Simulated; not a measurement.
# Residual resistivity of an alloy: Ni(111) with 4 layers of random Ni-Fe, 2x2

Wanted: resistance against the alloy's length, first Ni(111) with 4 layers of random Ni-Fe, 2x2.

Program: an electronic-structure code. Level of theory: plane-wave DFT, PBE, PAW files, collinear spin; ballistic transport by layer matching (Landauer), zero bias; PAW set soft_1. Results are calculated unless marked as measured.

## 1. The starting structure

The cell holds 40 atoms: 36 Ni and 4 Fe. Its edges and angles: a = 4.984 Å, b = 4.984 Å, c = 20.397 Å, α = 93.5°, β = 86.5°, γ = 120.0°. It derives from Ni. Regions: lead, 24 atoms (24 Ni); scattering region, 16 atoms (4 Fe and 12 Ni). The structure is stacked along c, and the current runs across the ab planes.

## 2. With 4 alloy layers

In 4 layers a share of 0.25 of the sites is given to Fe at random. The layers about the cell's end stay perfect and serve as the lead. Disorder leaves little or no symmetry, which makes such runs dear. Energies from -0.05 to 0.05 eV in steps of 0.05 eV are too few for the program's thermal sum, so it prints no conductance; for a metal the transmission near the Fermi level serves, at a fraction of the cost.

Input file input.yaml:

```yaml
crystal:
  lattice:
    - [4.9836885938, 0.0, 0.0]
    - [-2.4918442969, 4.3160009268, 0.0]
    - [1.2459221485, -0.7193334878, 20.3458234862]
  atoms:
    - { symbol: Ni, position: [0.9916666667, 0.0083333333, 0.05], spin: 1.0 }
    - { symbol: Ni, position: [0.9916666667, 0.5083333333, 0.05], spin: 1.0 }
    - { symbol: Ni, position: [0.4916666667, 0.0083333333, 0.05], spin: 1.0 }
    - { symbol: Ni, position: [0.4916666667, 0.5083333333, 0.05], spin: 1.0 }
    - { symbol: Ni, position: [0.1416666667, 0.3583333333, 0.15], spin: 1.0 }
    - { symbol: Ni, position: [0.1416666667, 0.8583333333, 0.15], spin: 1.0 }
    - { symbol: Ni, position: [0.6416666667, 0.3583333333, 0.15], spin: 1.0 }
    - { symbol: Ni, position: [0.6416666667, 0.8583333333, 0.15], spin: 1.0 }
    - { symbol: Ni, position: [0.2916666667, 0.2083333333, 0.25], spin: 1.0 }
    - { symbol: Ni, position: [0.2916666667, 0.7083333333, 0.25], spin: 1.0 }
    - { symbol: Ni, position: [0.7916666667, 0.2083333333, 0.25], spin: 1.0 }
    - { symbol: Ni, position: [0.7916666667, 0.7083333333, 0.25], spin: 1.0 }
    - { symbol: Fe, position: [0.9416666667, 0.0583333333, 0.35], spin: 3.0 }
    - { symbol: Ni, position: [0.9416666667, 0.5583333333, 0.35], spin: 1.0 }
    - { symbol: Ni, position: [0.4416666667, 0.0583333333, 0.35], spin: 1.0 }
    - { symbol: Ni, position: [0.4416666667, 0.5583333333, 0.35], spin: 1.0 }
    - { symbol: Ni, position: [0.0916666667, 0.4083333333, 0.45], spin: 1.0 }
    - { symbol: Ni, position: [0.0916666667, 0.9083333333, 0.45], spin: 1.0 }
    - { symbol: Fe, position: [0.5916666667, 0.4083333333, 0.45], spin: 3.0 }
    - { symbol: Ni, position: [0.5916666667, 0.9083333333, 0.45], spin: 1.0 }
    - { symbol: Ni, position: [0.2416666667, 0.2583333333, 0.55], spin: 1.0 }
    - { symbol: Ni, position: [0.2416666667, 0.7583333333, 0.55], spin: 1.0 }
    - { symbol: Ni, position: [0.7416666667, 0.2583333333, 0.55], spin: 1.0 }
    - { symbol: Ni, position: [0.7416666667, 0.7583333333, 0.55], spin: 1.0 }
    - { symbol: Fe, position: [0.8916666667, 0.1083333333, 0.65], spin: 3.0 }
    - { symbol: Ni, position: [0.8916666667, 0.6083333333, 0.65], spin: 1.0 }
    - { symbol: Ni, position: [0.3916666667, 0.1083333333, 0.65], spin: 1.0 }
    - { symbol: Fe, position: [0.3916666667, 0.6083333333, 0.65], spin: 3.0 }
    - { symbol: Ni, position: [0.0416666667, 0.4583333333, 0.75], spin: 1.0 }
    - { symbol: Ni, position: [0.0416666667, 0.9583333333, 0.75], spin: 1.0 }
    - { symbol: Ni, position: [0.5416666667, 0.4583333333, 0.75], spin: 1.0 }
    - { symbol: Ni, position: [0.5416666667, 0.9583333333, 0.75], spin: 1.0 }
    - { symbol: Ni, position: [0.1916666667, 0.3083333333, 0.85], spin: 1.0 }
    - { symbol: Ni, position: [0.1916666667, 0.8083333333, 0.85], spin: 1.0 }
    - { symbol: Ni, position: [0.6916666667, 0.3083333333, 0.85], spin: 1.0 }
    - { symbol: Ni, position: [0.6916666667, 0.8083333333, 0.85], spin: 1.0 }
    - { symbol: Ni, position: [0.8416666667, 0.1583333333, 0.95], spin: 1.0 }
    - { symbol: Ni, position: [0.8416666667, 0.6583333333, 0.95], spin: 1.0 }
    - { symbol: Ni, position: [0.3416666667, 0.1583333333, 0.95], spin: 1.0 }
    - { symbol: Ni, position: [0.3416666667, 0.6583333333, 0.95], spin: 1.0 }
magnetization:
  spin_polarized: true
kpoints:
  mp_grid: { grid: [5, 5, 1] }
hamiltonian:
  xc: pbe
  pseudopotentials: { kind: paw, paw: { folder: soft_1 } }
scf:
  occupations: { method: fermi_dirac, width: 0.1 }
output:
  transmission:
    leads: [[0, 4]]
    kmesh: [10, 10]
    e_range: [-0.05, 0.05]
    de: 0.05
  write_potential: true
  write_density: true
  volumetric_format: npy
```

The run is started by

```bash
dft run input.yaml --threads 8 --pin off --max-ram 15360MiB --backend cpu --events-out ev --progress --plain --runs-dir out
```

Numbers of over 12 decimals in the logs are rounded to 6 here.

Output:

```text
Engine: dft, aarch64-unknown-linux-gnu
Pseudopotentials: kind: paw
Pseudopotential: Ni, paw, valence charge 18, recommended cutoff 420 eV (normal), soft_1/Ni.paw
Pseudopotential: Fe, paw, valence charge 16, recommended cutoff 420 eV (normal), soft_1/Fe.paw
Functional definition: PBE
  parameter kappa = 0.804
  parameter beta = 0.066725
  exchange = pbe_x(kappa = kappa, mu = beta*pi^2/3)
  correlation = pbe_c(beta = beta)
Crystal: 40 atoms, lattice volume = 437.631 Å³
Basis set: ecut = 420 eV, 8543 PW (Γ)
Bands: 456, of which v1, the nominal top of the filled ones, is band 356 counted from 1 (355 counted from 0)
Symmetry: 2 space group operations
Space group: Cm (ITA 8), of the structure as read, at distance tolerance 7.6e-5 Å
Magnetic group: BNS 8.32 (UNI 39), of the structure as read, at distance tolerance 7.6e-5 Å
k-points: 9 of 25 (time reversal used)
Non-local potential: Ni, projectors of the file, l = 0: 3, l = 1: 2, l = 2: 3, l = 3: 1
Non-local potential: Fe, projectors of the file, l = 0: 3, l = 1: 2, l = 2: 3, l = 3: 1
PAW form: soft (Blöchl's): semilocal exchange-correlation on the pseudo side does not see the compensation charge
PAW one-centre angular grid: Ni, 590 points (default); XC on 64 Gauss nodes
PAW one-centre angular grid: Fe, 590 points (default); XC on 64 Gauss nodes
Initial density: superposition of atomic densities (chi_scale 0.1, normalization cell)
Starting moments: Σ|m| = 48 μB on 40 of 40 sites
Initial wavefunctions: pseudopotential atomic-orbital guess
Functional: x = pbe(κ = 0.804, μ = 0.219515), c = pbe(β = 0.066725)
SCF iter   1: F=—  HF=-228128.834543 eV  |F-HF|=—  |Δ(HF+E_count)|=         —  Δρ=4.95e-2 (↑4.73e-2 ↓4.95e-2)  dr2=2.38e1  dr2_m=5.63e-1  M=40.061 μB ∫|m|=42.339 μB  β_m=0.30  ethr=3.10e-3  ⟨swp⟩=5.0  Hψ=25449  notcnv=0  defer=345
Mixer restart at iter 1: flushing history
preconditioner: auto → Kerker (q_TF=auto, 2.959 Å⁻¹)  [metal: Δε(μ)=0.008 eV  Ē_g=8.711 eV  σ=0.100 eV  W_gap=0.02  n_scr=206 (ndim 8)  ℏωp=35.1 eV  f_vac=0.000  D(μ)=50.46/eV (n_scr^D=722)]
spin=Collinear: Kerker preconditioning applied to the charge; magnetization (m = ρ↑ − ρ↓) channel mixes plain (no charge-response kernel on spin).
SCF iter   2: F=—  HF=-228126.659053 eV  |F-HF|=—  |Δ(HF+E_count)|=    2.18e0  Δρ=1.98e-2 (↑1.19e-2 ↓1.98e-2)  dr2=1.54e0  dr2_m=6.65e-1  M=38.968 μB ∫|m|=41.583 μB  β_m=0.33  ethr=3.10e-3  ⟨swp⟩=2.3  Hψ=11516  notcnv=0  defer=1038
SCF iter   3: F=—  HF=-228137.321941 eV  |F-HF|=—  |Δ(HF+E_count)|=    1.07e1  Δρ=1.74e-2 (↑9.00e-3 ↓1.74e-2)  dr2=6.91e-1  dr2_m=5.38e-1  M=38.055 μB ∫|m|=41.008 μB  β_m=0.65  ethr=2.17e-4  ⟨swp⟩=2.1  Hψ=12099  notcnv=0  defer=1038
SCF iter   4: F=—  HF=-228152.294158 eV  |F-HF|=—  |Δ(HF+E_count)|=    1.50e1  Δρ=2.62e-2 (↑1.01e-2 ↓2.62e-2)  dr2=3.35e0  dr2_m=3.55e-1  M=35.689 μB ∫|m|=39.301 μB  β_m=0.80  ethr=9.70e-5  ⟨swp⟩=2.6  Hψ=15728  notcnv=0  defer=1038
SCF iter   5: F=—  HF=-228154.209400 eV  |F-HF|=—  |Δ(HF+E_count)|=    1.92e0  Δρ=1.29e-2 (↑1.29e-2 ↓1.11e-2)  dr2=1.93e0  dr2_m=1.77e-2  M=35.067 μB ∫|m|=38.876 μB  β_m=0.64  ethr=9.70e-5  ⟨swp⟩=2.6  Hψ=16529  notcnv=0  defer=1081
SCF iter   6: F=—  HF=-228153.927150 eV  |F-HF|=—  |Δ(HF+E_count)|=   2.82e-1  Δρ=1.86e-3 (↑1.86e-3 ↓1.68e-3)  dr2=1.63e-2  dr2_m=1.59e-3  M=35.011 μB ∫|m|=38.799 μB  β_m=0.75  ethr=9.70e-5  ⟨swp⟩=2.6  Hψ=15035  notcnv=0  defer=1097
SCF iter   7: F=—  HF=-228153.950378 eV  |F-HF|=—  |Δ(HF+E_count)|=   2.32e-2  Δρ=2.43e-3 (↑1.09e-3 ↓2.43e-3)  dr2=4.37e-2  dr2_m=3.11e-3  M=34.938 μB ∫|m|=38.777 μB  β_m=0.75  ethr=2.29e-6  ⟨swp⟩=2.0  Hψ=15177  notcnv=0  defer=1097
SCF iter   8: F=—  HF=-228153.949221 eV  |F-HF|=—  |Δ(HF+E_count)|=   1.16e-3  Δρ=1.47e-3 (↑6.98e-4 ↓1.47e-3)  dr2=2.28e-2  dr2_m=1.07e-3  M=34.954 μB ∫|m|=38.805 μB  β_m=0.62  ethr=2.29e-6  ⟨swp⟩=2.0  Hψ=14797  notcnv=0  defer=1097
SCF iter   9: F=—  HF=-228153.949391 eV  |F-HF|=—  |Δ(HF+E_count)|=   1.70e-4  Δρ=6.85e-4 (↑2.61e-4 ↓6.85e-4)  dr2=6.31e-3  dr2_m=3.66e-4  M=34.938 μB ∫|m|=38.794 μB  β_m=0.75  ethr=2.29e-6  ⟨swp⟩=1.5  Hψ=8365  notcnv=0  defer=1097
[...]
SCF iter  13: F=—  HF=-228153.950006 eV  |F-HF|=—  |Δ(HF+E_count)|=   7.27e-5  Δρ=8.42e-5 (↑5.07e-5 ↓8.42e-5)  dr2=6.69e-5  dr2_m=2.87e-6  M=34.899 μB ∫|m|=38.762 μB  β_m=0.63  ethr=2.50e-8  ⟨swp⟩=1.3  Hψ=8513  notcnv=0  defer=1097
SCF iter  14: F=—  HF=-228153.950081 eV  |F-HF|=—  |Δ(HF+E_count)|=   7.53e-5  Δρ=4.51e-5 (↑3.27e-5 ↓4.51e-5)  dr2=2.03e-5  dr2_m=4.57e-7  M=34.903 μB ∫|m|=38.765 μB  β_m=0.59  ethr=9.40e-9  ⟨swp⟩=2.0  Hψ=14292  notcnv=0  defer=1097
SCF iter  15: F=—  HF=-228153.950091 eV  |F-HF|=—  |Δ(HF+E_count)|=   9.84e-6  Δρ=2.84e-5 (↑1.56e-5 ↓2.84e-5)  dr2=1.54e-5  dr2_m=4.04e-7  M=34.905 μB ∫|m|=38.766 μB  β_m=0.60  ethr=2.85e-9  ⟨swp⟩=2.0  Hψ=14172  notcnv=0  defer=1097
SCF iter  16: F=—  HF=-228153.950095 eV  |F-HF|=—  |Δ(HF+E_count)|=   4.22e-6  Δρ=1.44e-5 (↑9.05e-6 ↓1.44e-5)  dr2=7.34e-6  dr2_m=6.20e-8  M=34.906 μB ∫|m|=38.767 μB  β_m=0.51  ethr=2.16e-9  ⟨swp⟩=2.2  Hψ=11347  notcnv=0  defer=1097
SCF iter  17: F=—  HF=-228153.950095 eV  |F-HF|=—  |Δ(HF+E_count)|=   3.20e-7  Δρ=9.78e-6 (↑5.70e-6 ↓9.78e-6)  dr2=6.46e-7  dr2_m=4.71e-8  M=34.907 μB ∫|m|=38.767 μB  β_m=0.53  ethr=1.03e-9  ⟨swp⟩=1.9  Hψ=9973  notcnv=0  defer=1097
SCF iter  18: F=—  HF=-228153.950095 eV  |F-HF|=—  |Δ(HF+E_count)|=   2.85e-7  Δρ=5.86e-6 (↑1.90e-6 ↓5.86e-6)  dr2=5.21e-7  dr2_m=3.00e-8  M=34.907 μB ∫|m|=38.767 μB  β_m=0.53  ethr=9.07e-11  ⟨swp⟩=2.0  Hψ=11779  notcnv=0  defer=1097
SCF iter  19: F=—  HF=-228153.950095 eV  |F-HF|=—  |Δ(HF+E_count)|=   4.31e-9  Δρ=3.56e-6 (↑1.41e-6 ↓3.56e-6)  dr2=1.03e-7  dr2_m=1.34e-8  M=34.907 μB ∫|m|=38.767 μB  β_m=0.67  ethr=7.32e-11  ⟨swp⟩=1.0  Hψ=8208  notcnv=0  defer=1097
SCF iter  20: F=—  HF=-228153.950095 eV  |F-HF|=—  |Δ(HF+E_count)|=   1.66e-8  Δρ=2.86e-6 (↑1.09e-6 ↓2.86e-6)  dr2=1.75e-7  dr2_m=6.20e-9  M=34.907 μB ∫|m|=38.767 μB  β_m=0.75  ethr=1.44e-11  ⟨swp⟩=2.0  Hψ=11559  notcnv=0  defer=1097
SCF iter  21: F=—  HF=-228153.950095 eV  |F-HF|=—  |Δ(HF+E_count)|=   3.99e-9  Δρ=1.53e-6 (↑8.08e-7 ↓1.53e-6)  dr2=2.92e-8  dr2_m=1.05e-9  M=34.907 μB ∫|m|=38.767 μB  β_m=0.64  ethr=1.44e-11  ⟨swp⟩=2.0  Hψ=11141  notcnv=0  defer=1097
SCF iter  22: F=-228153.950095 eV  HF=-228153.950095 eV  |F-HF|=8.81e-8  |Δ(HF+E_count)|=  8.73e-10  Δρ=2.97e-6 (↑9.08e-7 ↓2.97e-6)  dr2=9.06e-8  dr2_m=4.73e-9  M=34.907 μB ∫|m|=38.767 μB  ethr=4.11e-12  ⟨swp⟩=7.1  Hψ=37717  notcnv=0
SCF 1 converged in 22 iterations: F = -228153.950095 eV  dr2 = 9.06e-8
  greatest PAW one-centre occupation: 1.001 electrons in one spin orbital (limit 2), on the Fe atom at site 24 (counted from 0), in its partial waves of l = 1
transmission: 164 of 1612 steps passed
transmission: 324 of 1612 steps passed
[...]
transmission: 1612 of 1612 steps passed
SCF converged after 22 iterations
Magnetization: 34.9069 μB (373.4534 up, 338.5466 down)
Absolute magnetization: 38.8121 μB (∫|ρ↑−ρ↓|, with the PAW one-centre terms)
Spin contamination: 0.5986 ħ² per cell (⟨S²⟩ above its minimum at these occupations)
Per-site moments (μB) at R_I (Å): [(0.710988, 1.027886), (0.699342, 1.027886), (0.699342, 1.027886), (0.703869, 1.027886), (0.700796, 1.027886), (0.702020, 1.027886), (0.674471, 1.027886), (0.700796, 1.027886), (0.699896, 1.027886), (0.680241, 1.027886), (0.700238, 1.027886), (0.699896, 1.027886), (2.856684, 1.027886), (0.695718, 1.027886), (0.695718, 1.027886), (0.698695, 1.027886), (0.697509, 1.027886), (0.674493,  [...]
Free energy (F): -228153.950095 eV
Harris-Foulkes:  -228153.950095 eV  (|F-HF|=8.81e-8)
Internal energy: -228152.216265 eV  (E = F + TS)
E sigma→0 (E₀):  -228153.083180 eV
Entropy (-TS):   -1.733830 eV (-43.346 meV/atom)
Fermi energy:    18.040643 eV
--- Per-component energies (eV) ---
  E_band       = -11250.224655
  E_kinetic    = 13530.337394
  E_local      = -107544.943665  (includes V_loc(G=0)·N_el)
  E_nonlocal   = -3074.932108
  E_hartree    = 57237.321950
  E_xc         = -4506.339808
  E_vxc        = -5811.810818  (∫ρ·V_xc dr)
  E_paw        = -65148.897661  (= ΣΔE_a)
  E_vpaw       = -22823.535595  (= ΣTr[D̂ρ^β])
  E_aug_tail   = 0.035610  (compensation charges beyond the density's cutoff)
  E_ewald      = -118644.797978
  E_smearing   = -1.733830  (= −TS)
  E_closure    = 0.000000  (closes the sum)
  Σ components = -228153.950095   (vs F -228153.950095, Δ=0.00e0)
--- Band table (eV; the first three rows and the last of 18) ---
  k-point 0 ↑: bands = [... 352 lower, 17.4301, 17.4315, 17.4421, 17.4464, 17.4557, 17.4588, 17.4643, 17.4675, ... 96 higher]
  k-point 1 ↑: bands = [... 352 lower, 17.3451, 17.3466, 17.3667, 17.3730, 17.3745, 17.3799, 17.3844, 17.3931, ... 96 higher]
  k-point 2 ↑: bands = [... 352 lower, 17.2986, 17.3001, 17.3061, 17.3327, 17.3397, 17.3538, 17.3785, 17.3851, ... 96 higher]
  k-point 8 ↓: bands = [... 352 lower, 18.2692, 18.3245, 18.3585, 18.3643, 18.3950, 18.4181, 18.4663, 18.4926, ... 96 higher]
--- Transmission ---
  basis      : 199 plane waves across, 26 finite elements along
  points     : 31, standing for a mesh of 10 x 10
  energies   : 3 from -0.050000 to 0.050000 eV about the Fermi level, 0.050000 eV apart; the leads are filled to 0.000000 eV, and channels, transmission and decay are at 0.000000 eV
  crystal 0  : Ni4, at the sites [0, 4], period 2.0346 Å, over 12.21 Å; its Hamiltonian steps by up to 14.5 meV
    offset         : up to 0.0000 Å between an atom of the period and one for which it stands
    channels       : 2.490000e0 up, 7.160000e0 down
    conductance    : none, the energies end too early or step too widely for 300 K: set another output.transmission.e_range or a lower de, or, where they end at an eighth of basis.ecutwfc, a higher one
  junction   : crystal 0 to crystal 0, 0.69 to 19.00 Å
    transmission   : 2.474824e0 up, 2.032863e0 down
    conductance    : none, the energies end too early or step too widely for 300 K: set another output.transmission.e_range or a lower de, or, where they end at an eighth of basis.ecutwfc, a higher one
```

The job ended after 8.8 min (8 threads of Arm Neoverse V1, shared host; peak memory 8.4 GiB).

In the SCF lines HF is the Harris–Foulkes energy and dr2 the Hartree energy of the density residual, in eV; the loop may stop once dr2 is under the threshold and the program's other checks hold. Hψ counts applications of the Hamiltonian.

This step gave:

| Item | Value |
| --- | --- |
| free energy | -228153.9501 eV |
| energy at zero smearing | -228153.0832 eV |
| Fermi energy | 18.04 eV |
| magnetization | 34.91 μB |
| absolute magnetization | 38.81 μB |
| cell area | 21.51 Å² |
| transmission, spin up | 2.475 |
| transmission, spin down | 2.033 |
| open channels, spin up | 2.49 |
| open channels, spin down | 7.16 |
| step of the lead's potential | 14.5 meV |

Per spin. Table of transmission, zone mean by energy, zero at the Fermi level:

```tsv
energy (eV)	T up	T down
-0.0500	2.46	1.93
0.0000	2.47	2.03
0.0500	2.48	2.07
```

Per spin. The open channels, zone mean by energy, zero at the Fermi level:

```tsv
energy (eV)	lead up	lead down
-0.0500	2.49	6.46
0.0000	2.49	7.16
0.0500	2.49	7.02
```

Transmission over k1 and k2. At 0.0000 eV from the Fermi level, spin up.

Values, 10 rows by 10 columns:
```
2.00 1.99 1.99 2.99 2.00 2.00 2.00 2.99 2.99 2.99
2.99 1.99 1.99 2.94 2.94 2.00 2.00 2.99 2.99 2.99
2.99 2.99 2.94 1.99 2.99 2.00 2.94 2.99 2.99 2.99
2.00 2.00 2.94 2.99 1.95 1.96 2.99 2.94 2.00 2.00
2.00 2.00 2.00 2.00 1.96 2.99 1.96 2.00 2.00 2.00
2.00 2.00 2.00 2.94 2.99 1.96 1.95 2.99 2.94 2.00
2.99 2.99 2.99 2.99 2.94 2.00 2.99 1.99 2.94 2.99
2.99 2.99 2.99 2.99 2.00 2.00 2.94 2.94 1.99 1.99
2.00 2.99 2.99 2.99 2.00 2.00 2.00 2.99 1.99 1.99
2.00 2.00 2.99 2.99 2.00 2.00 2.00 2.99 2.99 2.00
```
Columns: k1 (b1) from -0.5 to 0.4; rows upwards: k2 (b2) from -0.5 to 0.4.

Open channels over k1 and k2. At 0.0000 eV from the Fermi level, spin up.

Ten even steps from '0' (2.00) to '9' (3.00):
```
0009000999
9009900999
9990909999
0099009900
0000090000
0009900990
9999909099
9999009900
0999000900
0099000990
```
Columns: k1 (b1) from -0.5 to 0.4; rows upwards: k2 (b2) from -0.5 to 0.4.

Transmission over k1 and k2. At 0.0000 eV from the Fermi level, spin down.

Ten even steps from '_' (1.29) to '@' (3.71):
```
______::....__====--
==__--::::::..::====
--::::..++--::::::==
::..::++@@@@++::..__
__..::--@@@@@@--::..
::__..::++@@@@++::..
--==::::::--++..::::
======::..::::::--__
__--====__....::____
..__==--::__::--==__
```
Columns: k1 (b1) from -0.5 to 0.4; rows upwards: k2 (b2) from -0.5 to 0.4.

Open channels over k1 and k2. At 0.0000 eV from the Fermi level, spin down.

Ten even steps from '0' (6.0) to '9' (10.0):
```
0025200090
7200002799
7502520570
0205555020
0002555200
0020555502
7075025205
7997200002
0090002520
0077000770
```
Columns: k1 (b1) from -0.5 to 0.4; rows upwards: k2 (b2) from -0.5 to 0.4.

Nearest the Fermi level spin up passes 2.47 of 2.49 channels of the lower lead and spin down 2.03 of 7.16.

(Part 1 of 2 ends here.)

[Logs are printed without paths, hosts, clocks, repeated set-up lines and the standing remarks that a program may print on its own settings, such as how far it seeks lower states.]

[Hosts, paths, dates, database ids (printed as entryN), source tags and the programs' standing remarks are cut or masked in the printed files.]
